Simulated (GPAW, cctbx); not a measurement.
# Reading charge transfer from structure factors

Cs2LiRhI6, Fm-3m (no. 225), a = 11.6356 Å, b = 11.6356 Å, c = 11.6356 Å, α = 90.00°, β = 90.00°, γ = 90.00°.

```
atom  mult.    x    y       z
 Cs1      8  1/4  3/4     3/4
  I1     24    0    0  0.7649
 Rh1      4    0    0       0
 Li1      4  1/2    0       0
```

The start was made by putting kin elements into a known structure type; the compound need not exist, or be stable, in this form.

Absolute values of the static structure factors of the conventional cell from DFT (PBE, GPAW) against free spherical atoms, in electrons:

| hkl | d (Å) | free atoms | crystal |
| --- | --- | --- | --- |
| 111 | 6.718 | 276.71 | 277.07 |
| 020 | 5.818 | 174.70 | 174.69 |
| 022 | 4.114 | 196.35 | 194.93 |
| 131 | 3.508 | 116.44 | 116.55 |
| 222 | 3.359 | 1295.42 | 1297.00 |
| 040 | 2.909 | 1561.21 | 1561.28 |
| 133 | 2.669 | 19.69 | 19.88 |
| 042 | 2.602 | 122.60 | 122.49 |
| 242 | 2.375 | 149.14 | 149.96 |
| 333 | 2.239 | 140.83 | 141.17 |

**Question.** Which way does charge move, and which reflections show it best?

Project each element's phase sum on the total phase. At low angle |F| should rise if density moves to atoms that scatter in phase and fall if it moves to atoms that scatter against it.

| hkl | Cs in phase | I in phase | Rh in phase | Li in phase | change (e) | (%) |
| --- | --- | --- | --- | --- | --- | --- |
| 111 | 0.0 | +2.2 | +4.0 | -4.0 | +0.36 | +0.1 |
| 020 | -8.0 | +8.1 | +4.0 | +4.0 | -0.01 | 0.0 |
| 022 | +8.0 | -7.7 | +4.0 | +4.0 | -1.43 | -0.7 |
| 131 | 0.0 | -0.7 | +4.0 | -4.0 | +0.11 | +0.1 |
| 222 | +8.0 | +23.6 | -4.0 | -4.0 | +1.57 | +0.1 |
| 040 | +8.0 | +23.4 | +4.0 | +4.0 | +0.07 | 0.0 |
| 133 | 0.0 | +3.7 | -4.0 | +4.0 | +0.19 | +0.9 |
| 042 | -8.0 | +7.6 | +4.0 | +4.0 | -0.12 | -0.1 |

Low-angle reflections that set elements apart and change by more than 0.05 e: 111, 022, 131, 222, 133 and 042. The real-space density gives Voronoi charges Cs +0.17, I -0.09, Rh +0.01, Li +0.20 e. The signs that these charges predict hold for 111, 022, 131 and 222 and fail for 133 and 042, so the simple rule can't give the direction here. The reflections see the density near the nuclei and the atoms' change of size and shape; Voronoi cells count what crosses the midplanes.

What the underlying runs cost (Cs2LiRhI6), on shared hosts:

| program | run | level | atoms | k-mesh | cutoff | hardware | wall time |
| --- | --- | --- | --- | --- | --- | --- | --- |
| GPAW | relaxation | PBE | 10 | 2×2×2 | 670 eV | 4 MPI ranks of Arm Neoverse V1 | 3.8 min |
| GPAW | SCF and density | PBE | 10 | 3×3×3 | 550 eV | 4 MPI ranks of Arm Neoverse V1 | 29 s |
| cctbx | structure factors | – | – | – | – | 1 thread of Arm Neoverse V1 | 0.43 s |

Each time is that of one step. Some steps read the files of earlier runs, which need not all be listed here.

[Outputs are excerpts: Python notices, other lines and further rows are left out; steps that failed or that the build refused (PBEsol, TPSS) are not shown.]

[Logs are printed without paths, hosts, clocks, repeated set-up lines and the standing remarks that a program may print on its own settings, such as how far it seeks lower states.]
